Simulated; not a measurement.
# Simulated STM of Ir(221), part 2 of 3

Wanted: filled- and empty-state images of Ir(221).

Plane-wave DFT, LDA, built-in PAW (the session's first sound run).

So far, work function, upper face (eV): step 2 (relaxing the slab) 5.54.

## Step 3: Band densities for the images

This step: plane-wave DFT, LDA, built-in PAW; Tersoff-Hamann images.

In the Tersoff-Hamann model the current follows the density of the states between the Fermi level and the bias, at the tip's place. That density is a faint tail, so the mesh is dense, empty bands are added and converged tightly, and narrow windows give the spectrum.

input.yaml reads:

```yaml
crystal:
  lattice:
    - [2.71529004, 0.0, 0.0]
    - [0.0, 8.14587012, 0.0]
    - [0.0, 0.0, 25.96]
  atoms:
    - { symbol: Ir, position: [0.5, 0.83333333, 0.3274268105] }
    - { symbol: Ir, position: [0.0, 0.11111111, 0.3520801233] }
    - { symbol: Ir, position: [0.5, 0.38888889, 0.3767334361] }
    - { symbol: Ir, position: [0.0, 0.66666667, 0.4013867488] }
    - { symbol: Ir, position: [0.5, 0.94444444, 0.4260400616] }
    - { symbol: Ir, position: [0.0, 0.2238380264, 0.4479894957] }
    - { symbol: Ir, position: [0.5, 0.5001841348, 0.4734400856] }
    - { symbol: Ir, position: [0.0, 0.7780873599, 0.4982462502] }
    - { symbol: Ir, position: [0.5, 0.0546994195, 0.5213307186] }
    - { symbol: Ir, position: [0.0, 0.3295809381, 0.5450539314] }
    - { symbol: Ir, position: [0.5, 0.6084958693, 0.5690544239] }
    - { symbol: Ir, position: [0.0, 0.8925642595, 0.5980990498] }
    - { symbol: Ir, position: [0.5, 0.1694764803, 0.6174205567] }
    - { symbol: Ir, position: [0.0, 0.4422748837, 0.6406930743] }
    - { symbol: Ir, position: [0.5, 0.7086195639, 0.6626070505] }
kpoints:
  mp_grid: { grid: [22, 8, 1] }
hamiltonian:
  xc: lda
scf:
  occupations: { method: fermi_dirac, width: 0.05 }
  convergence: { dr2_threshold: 1.0e-09 }
  n_extra_bands: 30
efield:
  axis: 3
  dipole_correction: true
  ramp_position: 0.97
  ramp_width: 0.06
output:
  band_densities:
    - { e_range: [-0.2, 0] }
    - { e_range: [-0.7, 0] }
    - { e_range: [-1.5, 0] }
    - { e_range: [0, 0.2] }
    - { e_range: [0, 0.7] }
    - { e_range: [0, 1.5] }
    - { e_range: [-2.0, -1.8] }
    - { e_range: [-1.8, -1.6] }
    - { e_range: [-1.6, -1.4] }
    - { e_range: [-1.4, -1.2] }
    - { e_range: [-1.2, -1.0] }
    - { e_range: [-1.0, -0.8] }
    - { e_range: [-0.8, -0.6] }
    - { e_range: [-0.6, -0.4] }
    - { e_range: [-0.4, -0.2] }
    - { e_range: [0.2, 0.4] }
    - { e_range: [0.4, 0.6] }
    - { e_range: [0.6, 0.8] }
    - { e_range: [0.8, 1.0] }
    - { e_range: [1.0, 1.2] }
    - { e_range: [1.2, 1.4] }
    - { e_range: [1.4, 1.6] }
    - { e_range: [1.6, 1.8] }
    - { e_range: [1.8, 2.0] }
  band_residual_tolerance: 0.0001
  dos: { projected: true, e_range: [-5, 4] }
  write_potential: true
  write_density: true
  volumetric_format: npy
```

Launch:

```console
dft run input.yaml --threads 4 --pin off --max-ram 6144MiB --backend cpu --events-out ev --progress --plain --runs-dir out
```

Numbers of over 12 decimals in the logs are rounded to 6 here.

The program printed:

```text
[...]
Crystal: 15 atoms, lattice volume = 574.194 Å³
Basis set: ecut = 420 eV, 11325 PW (Γ)
Bands: 158, of which v1, the nominal top of the filled ones, is band 128 counted from 1 (127 counted from 0)
Symmetry: 2 space group operations
[...]
k-points: 60 of 176 (time reversal used)
[...]
SCF iter   1: F=—  HF=-174941.786180 eV  |F-HF|=—  |Δ(HF+E_count)|=         —  Δρ=9.54e-3  dr2=4.88e0  ethr=1.77e-3  p=-0.009 e·Å  D=-2.92e-3 V/Å  ΔV_dip=0.08 eV  dr2_dipole=1.12e0  V_vac-E_F(+/−)=5.23/5.16 eV  ⟨swp⟩=8.2  Hψ=42956  notcnv=0  defer=486
[...]
SCF iter  11: F=-174941.685012 eV  HF=-174941.685012 eV  |F-HF|=2.56e-9  |Δ(HF+E_count)|=   5.33e-9  Δρ=3.11e-7  dr2=9.60e-10  ethr=1.00e-12  p=0.007 e·Å  D=2.07e-3 V/Å  ΔV_dip=-0.05 eV  dr2_dipole=2.20e-12  V_vac-E_F(+/−)=5.54/5.59 eV  ⟨swp⟩=20.2  Hψ=38577  notcnv=0
SCF 1 converged in 11 iterations: F = -174941.685012 eV  dr2 = 9.60e-10
[...]
NSCF: frozen V_eff on 25 k-points
efield: sawtooth ramp at fractional position 0.9700 (kept from the solve that this one continues, or follows in the run), width 0.0600; the density the first Hamiltonian is built on has a dipole p = 0.007 e·Å; the dipole correction subtracts the counter field D = 2.07e-3 V/Å, which shifts the + side's vacuum level by -0.05 eV against the − side's; the planar-averaged density in the ramp window peaks in size at 1.7e-6 e/Å³
[...]
SCF converged after 11 iterations
Free energy (F): -174941.685012 eV
[...]
Internal energy: -174941.540412 eV  (E = F + TS)
E sigma→0 (E₀):  -174941.612712 eV
Entropy (-TS):   -0.144599 eV (-9.640 meV/atom)
Fermi energy:    5.871986 eV
Dipole field:    D = 0.002076 V/Å  (p = 0.006587 e·Å, saw-weighted, corrected)
Work function:   Φ+ = 5.5384 eV   Φ− = 5.5923 eV
[...]
--- Band table (eV; the first three rows and the last of 60) ---
  k-point 0: bands = [... 124 lower, 5.1375, 5.2175, 5.4900, 5.4923, 5.6453, 5.7213, 5.8781, 5.9645, ... 26 higher]
  k-point 1: bands = [... 124 lower, 5.1869, 5.2845, 5.3401, 5.4787, 5.5561, 5.7444, 5.9343, 5.9400, ... 26 higher]
  k-point 2: bands = [... 124 lower, 5.1819, 5.2635, 5.4355, 5.5680, 5.6007, 5.7616, 5.8840, 5.9771, ... 26 higher]
  k-point 59: bands = [... 124 lower, 6.6636, 6.6738, 6.7473, 6.7768, 6.8917, 6.9573, 7.0212, 7.0676, ... 26 higher]
--- Band densities, each state counted as filled ---
  window                                       electrons  max residual (eV)  cut levels
  e_range: [-0.2, 0]                            3.363636             3.7e-6           0
  e_range: [-0.7, 0]                           12.215909             3.7e-6           0
  e_range: [-1.5, 0]                           25.477273             3.7e-6           0
  e_range: [0, 0.2]                             3.625000             2.7e-5           0
  e_range: [0, 0.7]                            13.306818             4.5e-5           0
  e_range: [0, 1.5]                            26.579545             4.7e-5           0
  e_range: [-2, -1.8]                           3.295455             1.6e-6           0
  e_range: [-1.8, -1.6]                         3.602273             1.6e-6           0
  e_range: [-1.6, -1.4]                         3.625000             1.6e-6           0
  e_range: [-1.4, -1.2]                         3.193182             1.7e-6           0
  e_range: [-1.2, -1]                           3.750000             2.0e-6           0
  e_range: [-1, -0.8]                           3.397727             1.8e-6           0
  e_range: [-0.8, -0.6]                         3.022727             2.0e-6           0
  e_range: [-0.6, -0.4]                         3.647727             2.1e-6           0
  e_range: [-0.4, -0.2]                         3.579545             2.3e-6           0
  e_range: [0.2, 0.4]                           3.409091             3.5e-5           0
  e_range: [0.4, 0.6]                           4.193182             4.5e-5           0
  e_range: [0.6, 0.8]                           4.147727             4.4e-5           0
  e_range: [0.8, 1]                             4.579545             4.4e-5           0
  e_range: [1, 1.2]                             3.409091             4.7e-5           0
  e_range: [1.2, 1.4]                           2.545455             3.7e-5           0
  e_range: [1.4, 1.6]                           1.147727             2.6e-5           0
  e_range: [1.6, 1.8]                           0.852273             4.2e-5           0
  e_range: [1.8, 2]                             1.000000             2.8e-5           0
```

Run time: 6.7 min. Hardware: 4 threads of Arm Neoverse V2, shared host; peak memory 5.8 GiB.

Numbers from this step:

- energy at zero smearing: -174941.6127 eV
- work function, upper face: 5.538 eV
- work function, lower face: 5.592 eV
- dipole along the normal: 0.006587 e·Å
- decay constant at -0.2 V: 1.285 Å⁻¹
- decay constant at -0.7 V: 1.312 Å⁻¹
- decay constant at -1.5 V: 1.340 Å⁻¹
- decay constant at +0.2 V: 1.257 Å⁻¹
- decay constant at +0.7 V: 1.225 Å⁻¹
- decay constant at +1.5 V: 1.186 Å⁻¹
- step between the vacuum levels: -0.05388 eV

Tip height over the top atom over a1 and a2. Constant current at the density 1.215e-06 e/Å^3, sample bias +0.2 V.

Values in Å, 12 rows by 16 columns, each cell a mean:
```
4.44 4.44 4.44 4.44 4.44 4.44 4.44 4.45 4.45 4.45 4.44 4.44 4.44 4.44 4.44 4.44
4.65 4.65 4.65 4.65 4.66 4.66 4.66 4.66 4.66 4.66 4.66 4.66 4.66 4.65 4.65 4.65
4.78 4.78 4.78 4.78 4.78 4.78 4.79 4.79 4.79 4.79 4.79 4.78 4.78 4.78 4.78 4.78
4.80 4.80 4.80 4.80 4.81 4.81 4.81 4.81 4.81 4.81 4.81 4.81 4.81 4.80 4.80 4.80
4.73 4.73 4.73 4.73 4.73 4.73 4.73 4.73 4.73 4.73 4.73 4.73 4.73 4.73 4.73 4.73
4.57 4.58 4.58 4.58 4.58 4.58 4.58 4.58 4.58 4.58 4.58 4.58 4.58 4.58 4.58 4.58
4.35 4.35 4.35 4.35 4.35 4.35 4.35 4.35 4.35 4.35 4.35 4.35 4.35 4.35 4.35 4.35
4.13 4.13 4.13 4.13 4.13 4.12 4.12 4.12 4.12 4.12 4.12 4.12 4.13 4.13 4.13 4.13
3.91 3.91 3.91 3.90 3.90 3.89 3.89 3.89 3.89 3.89 3.89 3.89 3.90 3.90 3.91 3.91
3.77 3.77 3.77 3.77 3.77 3.76 3.76 3.76 3.76 3.76 3.76 3.76 3.77 3.77 3.77 3.77
3.84 3.84 3.84 3.84 3.85 3.85 3.85 3.85 3.85 3.85 3.85 3.85 3.85 3.84 3.84 3.84
4.12 4.12 4.12 4.12 4.12 4.12 4.13 4.13 4.13 4.13 4.13 4.12 4.12 4.12 4.12 4.12
```
Columns: a1 from 0 to 0.95; rows upwards: a2 from 0 to 0.967.

Tip height over the top atom over a1 and a2. Constant current at the density 1.659e-04 e/Å^3, sample bias +0.7 V.

Ten even steps from '_' (2.12 Å) to '@' (3.40 Å), each cell a mean:
```
============++++++++++++++++++==========
****************************************
############%%%%%%%%%%%%%%%%%%##########
%%%%%%%%%%@@@@@@@@@@@@@@@@@@@@@@%%%%%%%%
@@@@@@@@@@@@@@@@@@@@@@@@@@@@@@@@@@@@@@@@
@@@@@@@@@@@@@@@@@@@@@@@@@@@@@@@@@@@@@@@@
@@@@@@@@@@@@@@@@@@@@@@@@@@@@@@@@@@@@@@@@
@@@@@@@@@@@@@@@@@@@@@@@@@@@@@@@@@@@@@@@@
%%%%%%%%%%%%%%%%%%%%%%%%%%%%%%%%%%%%%%%%
########################################
****************************************
++++++++++++++++++++++++++++++++++++++++
========================================
==========----------------------========
--------------::::::::::::::------------
::::::::::::::::::::::::::::::::::::::::
........................................
________________________________________
________________________________________
________________________________________
__________......................________
::::::::::::::::::::::::::::::::::::::::
```
Columns: a1 from 0 to 0.95; rows upwards: a2 from 0 to 0.967.

Tip height over the top atom over a1 and a2. Constant current at the density 1.047e-05 e/Å^3, sample bias +1.5 V.

Values in Å, 12 rows by 16 columns, each cell a mean:
```
4.47 4.47 4.48 4.48 4.48 4.49 4.49 4.49 4.49 4.49 4.49 4.49 4.48 4.48 4.48 4.47
4.68 4.68 4.68 4.68 4.69 4.69 4.69 4.69 4.69 4.69 4.69 4.69 4.68 4.68 4.68 4.68
4.79 4.79 4.80 4.80 4.80 4.80 4.81 4.81 4.81 4.81 4.81 4.80 4.80 4.80 4.79 4.79
4.80 4.80 4.81 4.81 4.81 4.81 4.82 4.82 4.82 4.82 4.82 4.81 4.81 4.81 4.81 4.80
4.71 4.72 4.72 4.72 4.72 4.73 4.73 4.73 4.73 4.73 4.73 4.73 4.72 4.72 4.72 4.71
4.55 4.55 4.55 4.55 4.55 4.56 4.56 4.56 4.56 4.56 4.56 4.56 4.55 4.55 4.55 4.55
4.31 4.31 4.31 4.31 4.31 4.31 4.31 4.31 4.31 4.31 4.31 4.31 4.31 4.31 4.31 4.31
4.09 4.09 4.09 4.09 4.08 4.08 4.08 4.08 4.08 4.08 4.08 4.08 4.09 4.09 4.09 4.09
3.90 3.90 3.89 3.89 3.89 3.88 3.88 3.88 3.88 3.88 3.88 3.88 3.89 3.89 3.90 3.90
3.80 3.80 3.80 3.80 3.80 3.79 3.79 3.79 3.79 3.79 3.79 3.79 3.80 3.80 3.80 3.80
3.89 3.90 3.90 3.90 3.90 3.90 3.91 3.91 3.91 3.91 3.91 3.90 3.90 3.90 3.90 3.90
4.17 4.17 4.17 4.17 4.18 4.18 4.18 4.18 4.18 4.18 4.18 4.18 4.18 4.17 4.17 4.17
```
Columns: a1 from 0 to 0.95; rows upwards: a2 from 0 to 0.967.

Tip height over the top atom over a1 and a2. Constant current at the density 4.422e-05 e/Å^3, sample bias -0.2 V.

Values in Å, 12 rows by 16 columns, each cell a mean:
```
2.67 2.68 2.69 2.70 2.72 2.73 2.74 2.75 2.75 2.75 2.74 2.73 2.71 2.70 2.68 2.67
3.06 3.07 3.07 3.08 3.09 3.11 3.11 3.12 3.12 3.12 3.11 3.10 3.09 3.08 3.07 3.06
3.28 3.28 3.29 3.30 3.31 3.32 3.33 3.34 3.34 3.34 3.33 3.32 3.31 3.30 3.29 3.28
3.32 3.33 3.33 3.35 3.36 3.38 3.39 3.39 3.40 3.39 3.39 3.38 3.36 3.35 3.33 3.32
3.22 3.23 3.24 3.26 3.28 3.29 3.30 3.31 3.31 3.31 3.30 3.29 3.27 3.25 3.24 3.23
3.04 3.04 3.05 3.07 3.09 3.10 3.12 3.12 3.13 3.12 3.11 3.10 3.08 3.07 3.05 3.04
2.85 2.85 2.86 2.86 2.87 2.87 2.88 2.88 2.88 2.88 2.88 2.87 2.86 2.86 2.85 2.85
2.71 2.70 2.70 2.70 2.69 2.68 2.68 2.67 2.67 2.68 2.68 2.68 2.69 2.70 2.70 2.71
2.47 2.46 2.46 2.45 2.44 2.43 2.42 2.42 2.42 2.42 2.42 2.43 2.44 2.45 2.46 2.47
2.17 2.17 2.17 2.18 2.18 2.18 2.18 2.18 2.18 2.18 2.18 2.18 2.18 2.17 2.17 2.17
1.97 1.98 2.00 2.02 2.05 2.07 2.08 2.09 2.10 2.09 2.08 2.06 2.04 2.02 2.00 1.98
2.12 2.13 2.15 2.18 2.21 2.23 2.25 2.26 2.26 2.26 2.25 2.23 2.20 2.17 2.15 2.13
```
Columns: a1 from 0 to 0.95; rows upwards: a2 from 0 to 0.967.

Density over a1 and a2. Constant height 4.5 Å over the top atom, sample bias +0.2 V.

Ten even steps from '0' (0.22 × 1e-6 e/Å³) to '9' (2.77 × 1e-6 e/Å³), each cell a mean:
```
22222222222222222222
44444444444444444444
55555555555555555555
77777777777777777777
88889999999999999888
99999999999999999999
99999999999999999999
88888899999999988888
77777777777777777777
55555555555555555555
44444444444444444444
22222222222222222222
11111111111111111111
11111111111111111111
00000000000000000000
00000000000000000000
00000000000000000000
00000000000000000000
00000000000000000000
00000000000000000000
00000000000000000000
11111111111111111111
```
Columns: a1 from 0 to 0.95; rows upwards: a2 from 0 to 0.967.

Table of local density of states 4 A over the top atom by energy, zero at the Fermi level; values in e/(Å³ eV):

```
energy (eV)  mean over the cell  over Ir (atom 15)
      -1.90              3.4e-6             6.4e-6
      -1.70              3.8e-6             6.3e-6
      -1.50              3.3e-6             5.6e-6
      -1.30              5.6e-6             9.8e-6
      -1.10              7.8e-6             1.5e-5
      -0.90              9.8e-6             2.1e-5
      -0.70              7.8e-6             1.8e-5
      -0.50              1.1e-5             2.4e-5
      -0.30              1.4e-5             3.1e-5
      -0.10              1.7e-5             4.2e-5
       0.10              2.1e-5             5.3e-5
       0.30              1.5e-5             3.6e-5
       0.50              2.4e-5             5.5e-5
       0.70              2.1e-5             5.5e-5
       0.90              2.2e-5             5.6e-5
       1.10              2.2e-5             5.4e-5
       1.30              3.2e-5             7.8e-5
       1.50              3.4e-5             7.8e-5
       1.70              5.2e-5             1.1e-4
       1.90              4.1e-5             8.8e-5
```

States from 0 to 1.5 eV. Table of planar mean of the window's density by height over the top atom:

```
height over the top atom (Å)  planar mean of the window's density (e/Å³)
                        1.50                                      0.0102
                        1.75                                     0.00606
                        2.00                                     0.00353
                        2.25                                     0.00203
                        2.50                                     0.00115
                        2.75                                      6.5e-4
                        3.00                                      3.6e-4
                        3.25                                      2.0e-4
                        3.50                                      1.1e-4
                        3.75                                      6.2e-5
                        4.00                                      3.4e-5
                        4.25                                      1.9e-5
                        4.50                                      1.0e-5
                        4.75                                      5.8e-6
                        5.00                                      3.2e-6
                        5.25                                      1.8e-6
                        5.50                                      9.7e-7
                        5.75                                      5.4e-7
                        6.00                                      3.0e-7
                        6.25                                      1.7e-7
                        6.50                                      9.2e-8
                        6.75                                      5.1e-8
                        7.00                                      2.8e-8
```

Projected DOS per atom over height of the atomic layer and energy from the Fermi level. Layers: Ir Ir Ir Ir Ir Ir Ir Ir Ir Ir Ir Ir Ir Ir Ir from below.

Ten even steps from '_' (0.15 states/eV) to '@' (2.12 states/eV), each cell a mean:
```
______________________________
______________________________
______________________________
______________________________
______________________________
______________________........
::::::::::::--::--::--::::::--
++++++++**++**##******++++++++
****++++++**++++++**++++++++**
##**++======::--::======++++**
@@**++====----------====++++%%
##++++==--------------==++++**
**++**====--==--==--====++++++
@@++++==----++==++----==++++##
@@==++==--::--==--::--====++%%
**++**==--------------==**++**
%%@@##++====--------==++**%%##
**%%##++++====++======++####**
**##%%##**%%########**######++
====****++++##******++**##++++
++====**======++======++====++
--==--**======++======**==--++
```
Columns: height of the atomic layer (Å) from 8.5 to 17.2 (not evenly spaced); rows upwards: energy from the Fermi level (eV) from -4.97 to 3.92.

Band density in the cb plane at fractional x = 0.500, with atoms of Ir within 0.2 Å of it.

Ten steps, logarithmic in the rise over the least value, from '0' (0.00 Å⁻³) to '9' (0.17 Å⁻³), each cell a mean:
```
01244544312678774246654211111111100000000000
02357788632678864123432122222222211000000000
12468999851477763111211122222344421100000000
12468989961255542122110112113567642100000000
12357889851123221222211222137888753210000000
01346887631121101122124543148988864210000000
01234554212221101111146775248999975310000000
00122332112222123321257876326998864210000000
00011222111111246642357776414666653210000000
00001122222111357764357887411233432100000000
00001134554321466764235665322222321100000000
00001245777642357764112343222333221000000000
00001246887763257653111111122233211000000000
00001246878873134432112210111122210000000000
00000134677862012211122211221111110000000000
00000112355531121100122124554221100000000000
00001111122211222111121047776532100000000000
00011222111011221123432158877753100000000000
00012222221011111245663257778753100000000000
00012233321123210256764235677753100000000000
00112222222356542256765323455542100000000000
00123221112578764246765311122321100000000000
```
Columns run along c (16.0 Å, from fractional 0.24 to 0.86 of the cell), rows up along b (8.1 Å). Atoms in or near the plane, at fractional coordinates: Ir at (0.33, 0.83), Ir at (0.38, 0.39), Ir at (0.43, 0.94), Ir at (0.47, 0.50), Ir at (0.52, 0.05), Ir at (0.57, 0.61), Ir at (0.62, 0.17), Ir at (0.66, 0.71).

Band density in the cb plane at fractional x = 0.500, with atoms of Ir within 0.2 Å of it.

Values in Å⁻³, 12 rows by 16 columns, each cell a mean:
```
0.01 0.06 0.15 0.02 0.14 0.14 0.02 0.07 0.01 0.01 0.01 0.01 0.00 0.00 0.00 0.00
0.01 0.22 0.43 0.11 0.08 0.11 0.01 0.01 0.01 0.01 0.02 0.05 0.01 0.00 0.00 0.00
0.01 0.18 0.37 0.08 0.01 0.01 0.01 0.01 0.02 0.01 0.17 0.24 0.04 0.00 0.00 0.00
0.01 0.04 0.09 0.01 0.01 0.00 0.01 0.02 0.13 0.04 0.28 0.31 0.06 0.00 0.00 0.00
0.00 0.01 0.01 0.01 0.01 0.03 0.06 0.03 0.19 0.08 0.12 0.16 0.03 0.00 0.00 0.00
0.00 0.00 0.02 0.04 0.01 0.07 0.13 0.03 0.14 0.06 0.01 0.02 0.01 0.00 0.00 0.00
0.00 0.00 0.06 0.19 0.09 0.06 0.12 0.01 0.02 0.01 0.02 0.01 0.00 0.00 0.00 0.00
0.00 0.00 0.07 0.22 0.16 0.01 0.03 0.01 0.01 0.01 0.01 0.01 0.00 0.00 0.00 0.00
0.00 0.00 0.02 0.07 0.04 0.01 0.00 0.01 0.01 0.07 0.04 0.01 0.00 0.00 0.00 0.00
0.00 0.00 0.01 0.01 0.00 0.01 0.01 0.03 0.02 0.24 0.17 0.03 0.00 0.00 0.00 0.00
0.00 0.01 0.02 0.01 0.01 0.01 0.03 0.14 0.03 0.14 0.18 0.03 0.00 0.00 0.00 0.00
0.00 0.01 0.01 0.01 0.11 0.08 0.05 0.14 0.03 0.02 0.03 0.01 0.00 0.00 0.00 0.00
```
Columns run along c (16.0 Å, from fractional 0.24 to 0.86 of the cell), rows up along b (8.1 Å). Atoms in or near the plane, at fractional coordinates: Ir at (0.33, 0.83), Ir at (0.38, 0.39), Ir at (0.43, 0.94), Ir at (0.47, 0.50), Ir at (0.52, 0.05), Ir at (0.57, 0.61), Ir at (0.62, 0.17), Ir at (0.66, 0.71).

[end of part 2 of 3]

[Logs are printed without paths, hosts, clocks, repeated set-up lines and the standing remarks that a program may print on its own settings, such as how far it seeks lower states.]

[Hosts, paths, dates, database ids (printed as entryN), source tags and the programs' standing remarks are cut or masked in the printed files.]
